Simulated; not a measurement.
**Moving the knobs of a GW run on BaNaBr3 (cubic perovskite) (Pm-3m)**

A base run on BaNaBr3 (cubic perovskite) (Pm-3m), then changed inputs.

Method: G0W0 on PBE, plane waves, PAW.

The structure was built from a prototype and need not be the compound's stable phase.

### Step 1. The starting structure

Symmetry: Pm-3m, No. 221, cubic system. The conventional cell has a = 6.279 Å, b = 6.279 Å, c = 6.279 Å, α = 90.00°, β = 90.00°, γ = 90.00°. Nearest to Na lie 12 Br at 4.44 Å. Ba has 6 Br at 3.14 Å nearest. Nearest to Br lie 2 Ba at 3.14 Å. It derives from Ba1Br3Na1. Farther neighbours and most contacts between anions are not listed.

As a file:

```cif
data_structure
_symmetry_space_group_name_H-M 'Pm-3m'
_symmetry_Int_Tables_number 221
_cell_length_a 6.2793
_cell_length_b 6.2793
_cell_length_c 6.2793
_cell_angle_alpha 90.000
_cell_angle_beta 90.000
_cell_angle_gamma 90.000
_cell_volume 247.59
loop_
_atom_site_label
_atom_site_type_symbol
_atom_site_symmetry_multiplicity
_atom_site_Wyckoff_symbol
_atom_site_fract_x
_atom_site_fract_y
_atom_site_fract_z
_atom_site_occupancy
Na1 Na 1 a 0.00000 0.00000 0.00000 1
Ba1 Ba 1 b 0.50000 0.50000 0.50000 1
Br1 Br 3 c 0.50000 0.50000 0.00000 1
```

The structure was relaxed with PBE. The structure type comes from a generator and need not be one that this composition takes. The runs that relaxed it are not among those shown. Spin-orbit coupling is left out unless a step names it. The default PAW set here is soft_2. Its files were made with PBE.

### Step 2. The base run: 2×2×2 mesh, 739 empty bands, screening to 120 eV

G0W0 replaces the xc potential by the self-energy, built once from these orbitals. Only a window of levels is corrected, while the sums run over the empty bands that the input names.

input.yaml

```yaml
crystal:
  lattice:
    - [6.2793234105, 0.0, 0.0]
    - [0.0, 6.2793234105, 0.0]
    - [0.0, 0.0, 6.2793234105]
  atoms:
    - { symbol: Na, position: [0.0, 0.0, 0.0] }
    - { symbol: Ba, position: [0.5, 0.5, 0.5] }
    - { symbol: Br, position: [0.5, 0.5, 0.0] }
    - { symbol: Br, position: [0.5, 0.0, 0.5] }
    - { symbol: Br, position: [0.0, 0.5, 0.5] }
kpoints:
  mp_grid: { grid: [2, 2, 2] }
hamiltonian:
  xc: pbe
scf:
  occupations: { method: fixed }
gw:
  n_empty_bands: 739
  ecut_chi: 120.0
  qp_bands: [v2, c2]
  qp_kpoints: band_edges
  screening: { model: contour_deformation }
```

Command:

```
dft run input.yaml --threads 4 --pin off --max-ram 17510MiB --backend cpu --events-out ev --progress --plain --runs-dir out
```

Numbers of over 12 decimals in the logs are rounded to 6 here.

The log of the run:

```text
Engine: dft, aarch64-unknown-linux-gnu
Pseudopotentials: kind: paw
Pseudopotential: Na, paw, valence charge 9, recommended cutoff 420 eV (normal), Na.paw
Pseudopotential: Ba, paw, valence charge 10, recommended cutoff 420 eV (normal), Ba.paw
Pseudopotential: Br, paw, valence charge 7, recommended cutoff 420 eV (normal), Br.paw
Functional definition: PBE
  parameter kappa = 0.804
  parameter beta = 0.066725
  exchange = pbe_x(kappa = kappa, mu = beta*pi^2/3)
  correlation = pbe_c(beta = beta)
Crystal: 5 atoms, lattice volume = 247.593 Å³
Basis set: ecut = 420 eV, 4945 PW (Γ)
Bands: 25, of which v1, the nominal top of the filled ones, is band 20 counted from 1 (19 counted from 0)
Symmetry: 48 space group operations
Space group: Pm-3m (ITA 221), of the structure as read, at distance tolerance 6.3e-5 Å
k-points: 4 of 8
Non-local potential: Na, projectors of the file, l = 0: 3, l = 1: 2, l = 2: 1
Non-local potential: Ba, projectors of the file, l = 0: 3, l = 1: 2, l = 2: 2, l = 3: 2
Non-local potential: Br, projectors of the file, l = 0: 2, l = 1: 2, l = 2: 2
PAW form: soft (Blöchl's): semilocal exchange-correlation on the pseudo side does not see the compensation charge
PAW one-centre angular grid: Na, 110 points (default); XC on 64 Gauss nodes
PAW one-centre angular grid: Ba, 194 points (default); XC on 64 Gauss nodes
PAW one-centre angular grid: Br, 110 points (default); XC on 64 Gauss nodes
Initial density: superposition of atomic densities (neutral atoms: chi_scale 0, normalization atom), corrected by the library's trained network
Initial wavefunctions: pseudopotential atomic-orbital guess
Functional: x = pbe(κ = 0.804, μ = 0.219515), c = pbe(β = 0.066725)
SCF iter   1: F=—  HF=-15793.817499 eV  |F-HF|=—  |Δ(HF+E_count)|=         —  Δρ=7.47e-4  dr2=2.09e-3  ethr=1.77e-3  ⟨swp⟩=5.2  Hψ=447  notcnv=0  defer=9
preconditioner: auto → Resta (q_TF=auto, 2.013 Å⁻¹)  ε∞=2.5  [insulator: Δε(μ)=2.895 eV  Ē_g=10.429 eV  n_scr=32 (ndim 8)  ℏωp=12.9 eV  f_vac=0.257  ε∞_Penn≈2.5]
SCF iter   2: F=—  HF=-15793.814792 eV  |F-HF|=—  |Δ(HF+E_count)|=   2.71e-3  Δρ=3.87e-4  dr2=6.42e-4  ethr=5.22e-6  ⟨swp⟩=3.8  Hψ=248  notcnv=0  defer=11
SCF iter   3: F=—  HF=-15793.814957 eV  |F-HF|=—  |Δ(HF+E_count)|=   1.65e-4  Δρ=9.90e-5  dr2=4.19e-5  ethr=1.61e-6  ⟨swp⟩=3.0  Hψ=193  notcnv=0  defer=10
SCF iter   4: F=—  HF=-15793.814955 eV  |F-HF|=—  |Δ(HF+E_count)|=   2.45e-6  Δρ=3.70e-5  dr2=4.59e-6  ethr=1.05e-7  ⟨swp⟩=2.0  Hψ=186  notcnv=0  defer=9
SCF iter   5: F=—  HF=-15793.814955 eV  |F-HF|=—  |Δ(HF+E_count)|=   2.44e-7  Δρ=1.37e-5  dr2=3.99e-7  ethr=1.15e-8  ⟨swp⟩=2.0  Hψ=158  notcnv=0  defer=9
SCF iter   6: F=-15793.814955 eV  HF=-15793.814955 eV  |F-HF|=5.55e-8  |Δ(HF+E_count)|=   4.05e-7  Δρ=2.77e-6  dr2=1.56e-8  ethr=2.50e-10  ⟨swp⟩=14.0  Hψ=528  notcnv=0
SCF 1 converged in 6 iterations: F = -15793.814955 eV  dr2 = 1.56e-8
[...]
NSCF: frozen V_eff on 4 k-points
G₀W₀ screening: q 1/4
[... further progress lines ...]
SCF converged after 6 iterations
Free energy (F): -15793.814955 eV
Harris-Foulkes:  -15793.814955 eV  (|F-HF|=5.55e-8)
Internal energy: -15793.814955 eV  (E = F + TS)
E sigma→0 (E₀):  -15793.814955 eV
Fermi energy:    -0.029305 eV
--- Per-component energies (eV) ---
  E_band       = -453.485187
  E_kinetic    = 690.243844
  E_local      = -2898.552065  (includes V_loc(G=0)·N_el)
  E_nonlocal   = 382.278174
  E_hartree    = 990.426134
  E_xc         = -1001.791023
  E_vxc        = -497.734037  (∫ρ·V_xc dr)
  E_paw        = -12228.817464  (= ΣΔE_a)
  E_vpaw       = -110.577805  (= ΣTr[D̂ρ^β])
  E_aug_tail   = -0.000006  (compensation charges beyond the density's cutoff)
  E_ewald      = -1727.602549
  E_smearing   = -0.000000  (= −TS)
  E_closure    = 0.000000  (closes the sum)
  Σ components = -15793.814955   (vs F -15793.814955, Δ=0.00e0)
--- Band table (eV) ---
  k-point 0: bands = [... 16 lower, -0.3788, -0.2007, -0.2007, -0.2007, 2.8207, 5.0630, 5.0630, 5.0630, ... 1 higher]
  k-point 1: bands = [... 16 lower, -0.6019, -0.4415, -0.2371, -0.2371, 3.7791, 4.8697, 5.1517, 5.8603, ... 1 higher]
  k-point 2: bands = [... 16 lower, -0.5585, -0.5585, -0.3848, -0.0330, 3.9798, 5.8134, 5.8134, 6.0916, ... 1 higher]
  k-point 3: bands = [... 16 lower, -1.1401, -0.0293, -0.0293, -0.0293, 3.5547, 6.7385, 6.7385, 6.7385, ... 1 higher]
--- G₀W₀: contour deformation, 6 samples at zero and on the imaginary axis and 2 off it, 8 q-points, 739 empty bands' worth ---
  eigenvalues of the whole cell's RPA ε∞ on this k-mesh (on a slab, of 1 + 4πα/V) = 2.5447, 2.5447, 2.5447; static W/v taken at q = 0 is 0.392981
  bands read: the sum over 759 bands ends inside a degenerate multiplet in 1 slot, whose members it reads at an even weight; the widest, k=3: bands 759 to 760 (counted from 1) at 1/2 each
  gw.qp_kpoints: band_edges: 4 of 4 stored k-points solved, in 1 pass; an edge of the gap read off the rows below is read off those points alone
    ik  band        ε_KS         Σx   Σc(E_QP)       V_xc       Z   E_QP_lin       E_QP  E_QP is
     0    19     -0.2007   -19.7473     2.1788   -15.9116  0.7755    -1.9227    -1.8576  root
     0    20     -0.2007   -19.7473     2.1788   -15.9116  0.7755    -1.9227    -1.8576  root
     0    21      2.8207    -2.2042    -2.4511    -5.3059  0.8523     3.4776     3.4713  root
     0    22      5.0630    -4.9405    -3.4579    -9.2533  0.8216     5.9290     5.9177  root
     1    19     -0.2371   -19.6593     2.1974   -15.7974  0.7746    -1.9688    -1.9017  root
     1    20     -0.2371   -19.6593     2.1974   -15.7974  0.7746    -1.9688    -1.9017  root
     1    21      3.7791    -3.3051    -2.5029    -6.6301  0.8394     4.6139     4.6011  root
     1    22      4.8697    -2.8138    -2.6970    -6.0273  0.8419     5.3904     5.3862  root
[...]
3    19     -0.0293   -19.2929     2.2000   -15.4313  0.7708    -1.7594    -1.6909  root
     3    20     -0.0293   -19.2929     2.2000   -15.4313  0.7708    -1.7594    -1.6909  root
     3    21      3.5547    -1.7742    -2.4824    -5.0738  0.8496     4.3837     4.3719  root
     3    22      6.7385    -4.9522    -3.0714    -8.7512  0.8132     7.4798     7.4661  root
```

Run time: 88 s. Hardware: 4 threads of Arm Neoverse V1, shared host; peak memory 4 GiB.

The column dr2 measures how far the density is from self-consistency, as an energy; F and HF (Harris–Foulkes) agree once it is small.

Numbers from this step:

```
bands summed                                 : 759
RPA ε∞ on this mesh (eigenvalues)            : 2.545, 2.545, 2.545
plane waves in the screening matrix          : 739
q-points in the mesh                         : 8
G0W0 gap on the mesh                         : 5.162 eV
k of the valence top                         : -0.5, -0.5, -0.5
k of the conduction bottom                   : 0, 0, 0
starting gap on the mesh                     : 2.850 eV
Z at the valence top                         : 0.7708
Z at the conduction bottom                   : 0.8523
least direct G0W0 gap on the computed points : 5.329 eV
```

The gap on the mesh goes from 2.85 eV to 5.16 eV, a correction of +2.31 eV. Between the two edge states, bare exchange in place of the xc potential would open the gap by 6.96 eV, and correlation takes back 4.65 eV.

### Step 3. Variant: wider window of levels

input.yaml, as its differences from that of step 2:

```diff
@@ -18,6 +18,6 @@
 gw:
-  n_empty_bands: 739
-  ecut_chi: 120.0
-  qp_bands: [v2, c2]
-  qp_kpoints: band_edges
+  n_empty_bands: 562
+  ecut_chi: 100
+  qp_bands: [v6, c6]
+  qp_kpoints: [[0, 0, 0]]
   screening: { model: contour_deformation }
```

The log of the run:

```text
[...]
Crystal: 5 atoms, lattice volume = 247.593 Å³
Basis set: ecut = 420 eV, 4945 PW (Γ)
Bands: 25, of which v1, the nominal top of the filled ones, is band 20 counted from 1 (19 counted from 0)
[... 1 set-up line left out ...]
[...]
k-points: 4 of 8
[...]
SCF iter   1: F=—  HF=-15793.817499 eV  |F-HF|=—  |Δ(HF+E_count)|=         —  Δρ=7.47e-4  dr2=2.09e-3  ethr=1.77e-3  ⟨swp⟩=5.2  Hψ=447  notcnv=0  defer=9
[...]
SCF iter   6: F=-15793.814955 eV  HF=-15793.814955 eV  |F-HF|=5.55e-8  |Δ(HF+E_count)|=   4.05e-7  Δρ=2.77e-6  dr2=1.56e-8  ethr=2.50e-10  ⟨swp⟩=14.0  Hψ=528  notcnv=0
SCF 1 converged in 6 iterations: F = -15793.814955 eV  dr2 = 1.56e-8
[...]
NSCF: frozen V_eff on 4 k-points
G₀W₀ screening: q 1/4
[... further progress lines ...]
SCF converged after 6 iterations
Free energy (F): -15793.814955 eV
[...]
Internal energy: -15793.814955 eV  (E = F + TS)
E sigma→0 (E₀):  -15793.814955 eV
Fermi energy:    -0.029305 eV
[...]
--- Band table (eV) ---
  k-point 0: bands = [... 16 lower, -0.3788, -0.2007, -0.2007, -0.2007, 2.8207, 5.0630, 5.0630, 5.0630, ... 1 higher]
  k-point 1: bands = [... 16 lower, -0.6019, -0.4415, -0.2371, -0.2371, 3.7791, 4.8697, 5.1517, 5.8603, ... 1 higher]
  k-point 2: bands = [... 16 lower, -0.5585, -0.5585, -0.3848, -0.0330, 3.9798, 5.8134, 5.8134, 6.0916, ... 1 higher]
  k-point 3: bands = [... 16 lower, -1.1401, -0.0293, -0.0293, -0.0293, 3.5547, 6.7385, 6.7385, 6.7385, ... 1 higher]
[...]
0    15     -0.3788   -18.7733     2.3792   -14.7711  0.7680    -2.0732    -2.0018  root
     0    16     -0.3788   -18.7733     2.3792   -14.7711  0.7680    -2.0732    -2.0018  root
     0    17     -0.3788   -18.7733     2.3792   -14.7711  0.7680    -2.0732    -2.0018  root
     0    18     -0.2007   -19.7473     2.2712   -15.9116  0.7763    -1.8221    -1.7652  root
     0    19     -0.2007   -19.7473     2.2712   -15.9116  0.7763    -1.8221    -1.7652  root
     0    20     -0.2007   -19.7473     2.2712   -15.9116  0.7763    -1.8221    -1.7652  root
     0    21      2.8207    -2.2042    -2.4432    -5.3059  0.8523     3.4857     3.4792  root
     0    22      5.0630    -4.9405    -3.4266    -9.2533  0.8218     5.9613     5.9491  root
     0    23      5.0630    -4.9405    -3.4266    -9.2533  0.8218     5.9613     5.9491  root
     0    24      5.0630    -4.9405    -3.4266    -9.2533  0.8218     5.9613     5.9491  root
     0    25      6.3496    -6.1623    -3.5465   -10.7764  0.8181     7.4356     7.4170  root
     0    26      6.3496    -6.1623    -3.5465   -10.7764  0.8181     7.4356     7.4170  root
```

Run time: 38 s. Hardware: 4 threads; peak memory 2.9 GiB.

Absolute levels on the run's own zero. QP, by row:

| k index | band | KS (eV) | Sigma_x (eV) | Sigma_c (eV) | Vxc (eV) | Z | QP linearised (eV) | QP (eV) | source | doubts |
| --- | --- | --- | --- | --- | --- | --- | --- | --- | --- | --- |
| 0 | 15 | -0.3788 | -18.77 | 2.379 | -14.77 | 0.768 | -2.073 | -2.002 | root |  |
| 0 | 16 | -0.3788 | -18.77 | 2.379 | -14.77 | 0.768 | -2.073 | -2.002 | root |  |
| 0 | 17 | -0.3788 | -18.77 | 2.379 | -14.77 | 0.768 | -2.073 | -2.002 | root |  |
| 0 | 18 | -0.2007 | -19.75 | 2.271 | -15.91 | 0.7763 | -1.822 | -1.765 | root |  |
| 0 | 19 | -0.2007 | -19.75 | 2.271 | -15.91 | 0.7763 | -1.822 | -1.765 | root |  |
| 0 | 20 | -0.2007 | -19.75 | 2.271 | -15.91 | 0.7763 | -1.822 | -1.765 | root |  |
| 0 | 21 | 2.821 | -2.204 | -2.443 | -5.306 | 0.8523 | 3.486 | 3.479 | root |  |
| 0 | 22 | 5.063 | -4.941 | -3.427 | -9.253 | 0.8218 | 5.961 | 5.949 | root |  |
| 0 | 23 | 5.063 | -4.941 | -3.427 | -9.253 | 0.8218 | 5.961 | 5.949 | root |  |
| 0 | 24 | 5.063 | -4.941 | -3.427 | -9.253 | 0.8218 | 5.961 | 5.949 | root |  |
| 0 | 25 | 6.35 | -6.162 | -3.546 | -10.78 | 0.8181 | 7.436 | 7.417 | root |  |
| 0 | 26 | 6.35 | -6.162 | -3.546 | -10.78 | 0.8181 | 7.436 | 7.417 | root |  |

Against the base:

```
              setting        base      variant
          empty bands         739          562
screening cutoff (eV)       120.0          100
         levels asked    v2 to c2     v6 to c6
         points asked  band edges  [[0, 0, 0]]
```

### Step 4. Variant: wavefunction cutoff

input.yaml, as its differences from that of step 3:

```diff
@@ -20,4 +20,6 @@
   ecut_chi: 100
-  qp_bands: [v6, c6]
-  qp_kpoints: [[0, 0, 0]]
+  qp_bands: [v2, c2]
+  qp_kpoints: band_edges
   screening: { model: contour_deformation }
+basis:
+  ecutwfc: 300
```

The log of the run:

```text
Warning: basis.ecutwfc = 300 eV is below the records' recommended 420 eV, and the density's cutoff is lower with it unless basis.ecutrho_ratio is high enough to keep the records' density cutoff: compare with a run at a higher cutoff
[...]
Crystal: 5 atoms, lattice volume = 247.593 Å³
Basis set: ecut = 300 eV, 2945 PW (Γ)
Bands: 25, of which v1, the nominal top of the filled ones, is band 20 counted from 1 (19 counted from 0)
[... 1 set-up line left out ...]
[...]
k-points: 4 of 8
[...]
SCF iter   1: F=—  HF=-15793.702099 eV  |F-HF|=—  |Δ(HF+E_count)|=         —  Δρ=1.42e-3  dr2=2.79e-3  ethr=1.77e-3  ⟨swp⟩=5.0  Hψ=426  notcnv=0  defer=9
[...]
SCF iter   6: F=-15793.700085 eV  HF=-15793.700085 eV  |F-HF|=4.72e-8  |Δ(HF+E_count)|=   2.08e-7  Δρ=1.90e-6  dr2=1.05e-8  ethr=2.50e-10  ⟨swp⟩=12.2  Hψ=465  notcnv=0
SCF 1 converged in 6 iterations: F = -15793.700085 eV  dr2 = 1.05e-8
[...]
G₀W₀ screening: q 1/4
[... further progress lines ...]
SCF converged after 6 iterations
Free energy (F): -15793.700085 eV
[...]
Internal energy: -15793.700085 eV  (E = F + TS)
E sigma→0 (E₀):  -15793.700085 eV
Fermi energy:    -0.030587 eV
[...]
--- Band table (eV) ---
  k-point 0: bands = [... 16 lower, -0.3799, -0.2019, -0.2019, -0.2019, 2.8215, 5.0637, 5.0637, 5.0637, ... 1 higher]
  k-point 1: bands = [... 16 lower, -0.6029, -0.4428, -0.2381, -0.2381, 3.7806, 4.8689, 5.1526, 5.8615, ... 1 higher]
  k-point 2: bands = [... 16 lower, -0.5597, -0.5597, -0.3860, -0.0343, 3.9826, 5.8111, 5.8111, 6.0924, ... 1 higher]
  k-point 3: bands = [... 16 lower, -1.1413, -0.0306, -0.0306, -0.0306, 3.5576, 6.7367, 6.7367, 6.7367, ... 1 higher]
[...]
0    19     -0.2019   -19.7477     2.2735   -15.9126  0.7764    -1.8202    -1.7636  root
     0    20     -0.2019   -19.7477     2.2735   -15.9126  0.7764    -1.8202    -1.7636  root
     0    21      2.8215    -2.2013    -2.4418    -5.3006  0.8524     3.4855     3.4790  root
     0    22      5.0637    -4.9380    -3.4229    -9.2510  0.8219     5.9661     5.9538  root
     1    19     -0.2381   -19.6599     2.2904   -15.7982  0.7754    -1.8679    -1.8094  root
     1    20     -0.2381   -19.6599     2.2904   -15.7982  0.7754    -1.8679    -1.8094  root
     1    21      3.7806    -3.3020    -2.4808    -6.6229  0.8397     4.6340     4.6206  root
     1    22      4.8689    -2.8059    -2.6815    -6.0178  0.8420     5.4037     5.3992  root
[...]
3    19     -0.0306   -19.2937     2.2892   -15.4328  0.7716    -1.6623    -1.6023  root
     3    20     -0.0306   -19.2937     2.2892   -15.4328  0.7716    -1.6623    -1.6023  root
     3    21      3.5576    -1.7693    -2.4766    -5.0641  0.8497     4.3877     4.3758  root
     3    22      6.7367    -4.9223    -3.0213    -8.7089  0.8136     7.5167     7.5020  root
```

The job ended after 38 s (4 threads; peak memory 2.4 GiB; 2.4 min of CPU time).

The G0W0 gap on the mesh is 5.081 eV.

Against the base:

| setting | base | variant |
| --- | --- | --- |
| empty bands | 739 | 562 |
| screening cutoff (eV) | 120.0 | 100 |
| typed cutoff | - | 300 |

| quantity | variant | base |
| --- | --- | --- |
| starting gap on the mesh | 2.852 | 2.850 |
| G0W0 gap on the mesh | 5.081 | 5.162 |
| least direct G0W0 gap on the computed points | 5.243 | 5.329 |
| Z at the valence top | 0.772 | 0.771 |
| Z at the conduction bottom | 0.852 | 0.852 |

### Step 5. Outcome

```json
{
 "base": "5.16 eV, 88 s",
 "wider window of levels": "direct gap at the listed points 5.24 eV, 38 s",
 "wavefunction cutoff": "5.08 eV, 38 s"
}
```

In words: Wider window of levels: only the listed points were computed; the least direct gap there is 5.24 eV, with empty bands, screening cutoff, levels asked and points asked changed against the base. Wavefunction cutoff: the gap moves by −0.08 eV and the time by a factor of 0.43 (the plane-wave cutoff goes from 420 to 300 eV). The variant differs from the base in empty bands, screening cutoff and typed cutoff together, so the change can't be laid to one of them. All runs here use a coarse mesh and modest cutoffs; they test settings and are not final values. The 2×2×2 mesh is coarse for this cell (its supercell is 13 Å along the shortest edge). The RPA ε∞ on it, from the PBE start, is 2.54; such meshes misread the long-range screening, most where the gap is narrow. This is the ideal cubic cell; many perovskites, halides above all, are cubic only on average, and local tilts or off-centring can widen the gap. The many-body steps are scalar-relativistic: spin-orbit coupling is not in them.

[Paths, hosts, dates, memory and timing lines, banners, echoed tables and standing remarks are left out of the program output.]

[Logs are printed without paths, hosts, clocks, repeated set-up lines and the standing remarks that a program may print on its own settings, such as how far it seeks lower states.]

[Runs of the session that timed out or met a known fault of the program may be left out.]

[Cells called generated may have been cut or substituted from an entry of the Crystallography Open Database or the Materials Project.]

[Hosts, paths, dates, database ids (printed as entryN), source tags and the programs' standing remarks are cut or masked in the printed files.]
